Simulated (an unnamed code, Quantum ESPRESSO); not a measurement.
# Band edges of 1T-BiSI, 1 layer under strain, part 2 of 2

Wanted: deformation of the bands of 1T-BiSI, 1 layer, driven from Python.

Quantum ESPRESSO 7.5; plane-wave DFT, PBE, GBRV ultrasoft pseudopotentials; geometry by the unnamed code with PAW datasets.

So far: The structure; Geometry from the unnamed code.

## 3. The script

Under ESM bc1 levels count from the vacuum, or from the mean of the two vacuum levels where the sheet has a dipole, so band edges at unlike strains can be compared.

Level of this step: plane-wave DFT, PBE, GBRV ultrasoft pseudopotentials (Quantum ESPRESSO 7.5).

Input file run.py:

```python
import json
import numpy as np
from ase import Atoms
from ase.calculators.espresso import Espresso, EspressoProfile

profile = EspressoProfile(command='mpirun -n 2 pw.x -nk 2', pseudo_dir='../pseudo')
pseudopotentials = {'Bi': 'bi_pbe_v1.uspp.F.UPF', 'I': 'i_pbe_v1.uspp.F.UPF', 'S': 's_pbe_v1.4.uspp.F.UPF'}
system = {'ecutwfc': 40, 'ecutrho': 200, 'occupations': 'smearing', 'smearing': 'fd', 'degauss': 0.002}


def calculator(name, kpts, **extra):
    data = dict(control=dict(tprnfor=True, verbosity='high', disk_io='none'),
                system=system | extra,
                electrons=dict(conv_thr=1e-09, mixing_beta=0.4, mixing_mode='plain',
                               electron_maxstep=100))
    return Espresso(profile=profile, directory=name, pseudopotentials=pseudopotentials, kpts=kpts, input_data=data)


def centre(atoms):
    z = atoms.positions[:, 2]
    atoms.positions[:, 2] -= (z.max() + z.min()) / 2  # ESM wants the slab about z = 0
    return atoms

sheet = Atoms(
    ['I', 'Bi', 'S'],
    scaled_positions=[
        [0.6666666667, 0.3333333333, 0.4010689782],
        [0.0000000000, 0.0000000000, 0.5225460043],
        [0.3333333333, 0.6666666667, 0.5966129020]],
    cell=[
        [4.194815861430, 0.000000000000, 0.000000000000],
        [-2.097407930715, 3.632817100196, 0.000000000000],
        [0.000000000000, 0.000000000000, 17.971288008800]],
    pbc=True)

rows = []
for strain in [-0.03, -0.015, 0.0, 0.015, 0.03]:
    atoms = sheet.copy()
    atoms.set_cell(sheet.cell.array * [[1 + strain], [1 + strain], [1]], scale_atoms=True)
    atoms = centre(atoms)
    atoms.calc = calculator(f's{strain:+.3f}', (12, 12, 1), assume_isolated='esm', esm_bc='bc1', nbnd=18)
    energy = atoms.get_potential_energy()
    levels = np.array([atoms.calc.get_eigenvalues(kpt=i) for i in range(len(atoms.calc.get_ibz_k_points()))])
    top, bottom = levels[:, 13].max(), levels[:, 14].min()
    direct = (levels[:, 14] - levels[:, 13]).min()
    rows.append([strain, energy, top, bottom, direct])
    print(f'strain {strain:+.3f}: E = {energy:.5f} eV, valence top {top:.3f}, conduction bottom {bottom:.3f}, '
          f'gap {bottom - top:.3f}, least direct gap {direct:.3f} eV')

x, energy, top, bottom, direct = np.array(rows).T
area = np.linalg.norm(np.cross(*sheet.cell[:2]))
stiffness = np.polyfit(x, energy, 2)[0] / area * 16.0218  # C11 + C12, heights clamped
print(f'valence and conduction edges move by {np.polyfit(x, top, 1)[0]:.2f} and {np.polyfit(x, bottom, 1)[0]:.2f} eV per unit biaxial strain')
print(f'C11 + C12 with clamped heights: {stiffness:.1f} N/m')
json.dump(dict(rows=rows, stiffness=stiffness), open('result.json', 'w'))
```

Run with:

```bash
OMP_NUM_THREADS=1 python run.py
```

Output:

```text
strain -0.030: E = -3743.00484 eV, valence top -6.216, conduction bottom -4.119, gap 2.097, least direct gap 2.287 eV
strain -0.015: E = -3743.05348 eV, valence top -6.306, conduction bottom -4.273, gap 2.033, least direct gap 2.246 eV
strain +0.000: E = -3743.06780 eV, valence top -6.384, conduction bottom -4.418, gap 1.965, least direct gap 2.200 eV
strain +0.015: E = -3743.05168 eV, valence top -6.452, conduction bottom -4.556, gap 1.896, least direct gap 2.151 eV
strain +0.030: E = -3743.00851 eV, valence top -6.511, conduction bottom -4.686, gap 1.825, least direct gap 2.099 eV
valence and conduction edges move by -4.91 and -9.45 eV per unit biaxial strain
C11 + C12 with clamped heights: 71.4 N/m
```

The input that ASE wrote for the first run, and its log:

```
&CONTROL
   verbosity        = 'high'
   tprnfor          = .true.
   disk_io          = 'none'
   pseudo_dir       = '../pseudo'
/
&SYSTEM
   nbnd             = 18
   ecutwfc          = 40
   ecutrho          = 200
   occupations      = 'smearing'
   degauss          = 0.002
   smearing         = 'fd'
   assume_isolated  = 'esm'
   esm_bc           = 'bc1'
   ntyp             = 3
   nat              = 3
   ibrav            = 0
/
&ELECTRONS
   electron_maxstep = 100
   conv_thr         = 1e-09
   mixing_mode      = 'plain'
   mixing_beta      = 0.4
/
&IONS
/
&CELL
/
&FCP
/
&RISM
/
ATOMIC_SPECIES
I 126.90447 i_pbe_v1.uspp.F.UPF
Bi 208.9804 bi_pbe_v1.uspp.F.UPF
S 32.06 s_pbe_v1.4.uspp.F.UPF

K_POINTS automatic
12 12 1  0 0 0

CELL_PARAMETERS angstrom
4.06897138558710 0.00000000000000 0.00000000000000
-2.03448569279355 3.52383258719012 0.00000000000000
0.00000000000000 0.00000000000000 17.97128800880000

ATOMIC_POSITIONS angstrom
I 2.0344856930 1.1746108623 -1.7570880865  
Bi 0.0000000000 0.0000000000 0.4260105360  
S -0.0000000002 2.3492217249 1.7570880865
```

```text
Program PWSCF v.7.5 starts
[citation notice left out]

     Parallel version (MPI & OpenMP), running on       2 processor cores
     Number of MPI processes:                 2
     Threads/MPI process:                     1

     MPI processes distributed on     1 nodes
[... 1 line left out ...]

Warning: card &CELL ignored
Warning: card &FCP ignored
Warning: card &RISM ignored

     Current dimensions of program PWSCF are:
     Max number of different atomic species (ntypx) = 10
     Max number of k-points (npk) =  40000
     Max angular momentum in pseudopotentials (lmaxx) =  4
     Message from routine setup:
     using ibrav=0 with symmetry is DISCOURAGED, use correct ibrav instead

     K-points division:     npool     =       2
     Subspace diagonalization in iterative solution of the eigenvalue problem:
     a serial algorithm will be used

     G-vector sticks info
     --------------------
     sticks:   dense  smooth     PW     G-vecs:    dense   smooth      PW
     Sum         817     649    199                83049    59537    9621

     Using Slab Decomposition

     bravais-lattice index     =            0
     lattice parameter (alat)  =       7.6892  a.u.
     unit-cell volume          =    1738.9044 (a.u.)^3
     number of atoms/cell      =            3
     number of atomic types    =            3
     number of electrons       =        28.00
     number of Kohn-Sham states=           18
     kinetic-energy cutoff     =      40.0000  Ry
     charge density cutoff     =     200.0000  Ry
     scf convergence threshold =      1.0E-09
     mixing beta               =       0.4000
     number of iterations used =            8  plain     mixing
     Exchange-correlation=  SLA  PW   PBX  PBC
                           (   1   4   3   4   0   0   0)

     Effective Screening Medium Method
     =================================
     Boundary Conditions: Vacuum-Slab-Vacuum
     total charge in unit cell        =   0.0000
     grid points for fit at edges     =        4

[... 10 lines left out ...]
     PseudoPot. # 1 for I  read from file:
     ../pseudo/i_pbe_v1.uspp.F.UPF
     Pseudo is Ultrasoft + core correction, Zval =  7.0
     Generated by new atomic code, or converted to UPF format
     Using radial grid of  893 points,  6 beta functions with:
                l(1) =   0
                l(2) =   0
                l(3) =   1
                l(4) =   1
                l(5) =   2
                l(6) =   2
     Q(r) pseudized with  8 coefficients,  rinner =    1.500   1.500   1.500
                                                       1.500   1.500

     PseudoPot. # 2 for Bi read from file:
     ../pseudo/bi_pbe_v1.uspp.F.UPF
     Pseudo is Ultrasoft + core correction, Zval = 15.0
     Generated by new atomic code, or converted to UPF format
     Using radial grid of  899 points,  6 beta functions with:
                l(1) =   0
                l(2) =   0
[... 419 lines left out ...]

          k = 0.0000 0.0000 0.0000 (  7455 PWs)   bands (ev):

   -28.6315 -28.6315 -28.6312 -28.6113 -28.6113 -19.7049 -18.0390 -14.1777
    -7.9658  -7.7008  -7.7008  -6.7763  -6.4059  -6.4059  -4.1192  -3.2564
    -3.2564  -0.8656

     occupation numbers
     1.0000   1.0000   1.0000   1.0000   1.0000   1.0000   1.0000   1.0000
     1.0000   1.0000   1.0000   1.0000   1.0000   1.0000   0.0000   0.0000
     0.0000   0.0000

[... 144 lines left out ...]

     the Fermi energy is    -5.0170 ev

!    total energy              =    -275.10580551 Ry
     estimated scf accuracy    <          5.7E-10 Ry
     smearing contrib. (-TS)   =      -0.00000000 Ry
     internal energy E=F+TS    =    -275.10580551 Ry

     The total energy is F=E-TS. E is the sum of the following terms:
     one-electron contribution =     503.87049937 Ry
     hartree contribution      =    -250.09153220 Ry
     xc contribution           =    -121.47818847 Ry
     ewald contribution        =    -407.40658421 Ry

     convergence has been achieved in  14 iterations

     negative rho (up, down):  4.475E-02 0.000E+00

     Forces acting on atoms (cartesian axes, Ry/au):

     atom    1 type  1   force =     0.00000000    0.00000000   -0.01027969
     atom    2 type  2   force =     0.00000000    0.00000000   -0.00909453
     atom    3 type  3   force =     0.00000000   -0.00000000    0.01930539
     The non-local contrib.  to forces
     atom    1 type  1   force =     0.00000000    0.00000000    0.11694377
     atom    2 type  2   force =    -0.00000000    0.00000000    0.24672720
     atom    3 type  3   force =     0.00000000    0.00000000   -0.20779165
     The ionic contribution  to forces
     atom    1 type  1   force =    -0.00000000    0.00000000  -34.58925066
     atom    2 type  2   force =    -0.00000000    0.00000000    6.96307093
     atom    3 type  3   force =     0.00000000   -0.00000000   27.62617972
     The local contribution  to forces
     atom    1 type  1   force =    -0.00000000    0.00000000   34.47960086
     atom    2 type  2   force =    -0.00000000    0.00000000   -7.20918448
     atom    3 type  3   force =     0.00000000   -0.00000000  -27.41020216
     The core correction contribution to forces
     atom    1 type  1   force =     0.00000000   -0.00000000   -0.01757056
     atom    2 type  2   force =     0.00000000   -0.00000000   -0.00966029
     atom    3 type  3   force =    -0.00000000    0.00000000    0.01117692
     The Hubbard contrib.    to forces
     atom    1 type  1   force =     0.00000000    0.00000000    0.00000000
     atom    2 type  2   force =     0.00000000    0.00000000    0.00000000
     atom    3 type  3   force =     0.00000000    0.00000000    0.00000000
     The SCF correction term to forces
     atom    1 type  1   force =    -0.00000000    0.00000000   -0.00000309
     atom    2 type  2   force =    -0.00000000    0.00000000   -0.00004788
     atom    3 type  3   force =     0.00000000   -0.00000000   -0.00005746

     Total force =     0.023687     Total SCF correction =     0.000075
     Message from routine punch:
     Nothing written, as per user request (disk_io='none')

[... 1 line left out ...]

[... 1 line left out ...]

[... 1 line left out ...]

[... 3 lines left out ...]

[... 1 line left out ...]

[... 2 lines left out ...]

[... 1 line left out ...]

[... 1 line left out ...]

=------------------------------------------------------------------------------=
   JOB DONE.
=------------------------------------------------------------------------------=
```

Numbers from this step:

```
biaxial stiffness : 71.45 N/m
```

Band edge from the vacuum level against biaxial strain:

```csv
biaxial strain (%),valence top (eV),conduction bottom (eV)
-3.00,-6.22,-4.12
-1.50,-6.31,-4.27
0.00,-6.38,-4.42
1.50,-6.45,-4.56
3.00,-6.51,-4.69
```

Gap against biaxial strain:

```csv
biaxial strain (%),on the mesh (eV),least direct (eV)
-3.00,2.10,2.29
-1.50,2.03,2.25
0.00,1.97,2.20
1.50,1.90,2.15
3.00,1.82,2.10
```

Energy over the lowest against biaxial strain:

```csv
biaxial strain (%),energy over the lowest (meV)
-3.00,63.0
-1.50,14.3
0.00,0
1.50,16.1
3.00,59.3
```

## 4. Worked from the printed numbers

Under equal strain ε in the plane, E = A (C11 + C12) ε². From the points at ±1.5 %: d²E/dε² = (14.31 + 16.11 − 2 × 0.00) meV / 0.015² = 135 eV, and 135/(2 × 15.239 Å²) × 16.02 = 71 N/m.

## 5. Results

| Item | Value |
| --- | --- |
| C11 + C12, heights clamped, PBE, GBRV ultrasoft | 71 N/m |
| gap on the mesh at zero strain, PBE, GBRV ultrasoft | 1.97 eV |
| valence top below the mean of the two vacuum levels at zero strain, PBE, GBRV ultrasoft | 6.38 eV |
| shift of the valence top per unit biaxial strain, PBE, GBRV ultrasoft | -4.9 eV |
| shift of the conduction bottom per unit biaxial strain, PBE, GBRV ultrasoft | -9.4 eV |

The sheet's biaxial stiffness comes to 71 N/m and its gap at zero strain to 1.97 eV (PBE, GBRV ultrasoft). From −3 % to +3 % the gap on the mesh goes from 2.10 to 1.82 eV; it is indirect at every strain. Heights are clamped under strain, which makes a sheet with several atomic planes too stiff. Semilocal gaps are too small. The sheet carries a dipole, so the two faces have unlike vacuum levels and the zero lies between them. Spin-orbit coupling is left out; depending on the atoms that carry the levels of interest, it can split and shift them by tenths of an eV to an eV or more.

[Logs are printed without paths, hosts, clocks, repeated set-up lines and the standing remarks that a program may print on its own settings, such as how far it seeks lower states.]

[Hosts, paths, dates, database ids (printed as entryN), source tags and the programs' standing remarks are cut or masked in the printed files.]

[Maps of the electrostatic potential energy from the unnamed code leave out the sawtooth potential of an applied field or a dipole correction, so their vacuum need not be flat; planar profiles and work functions include it.]
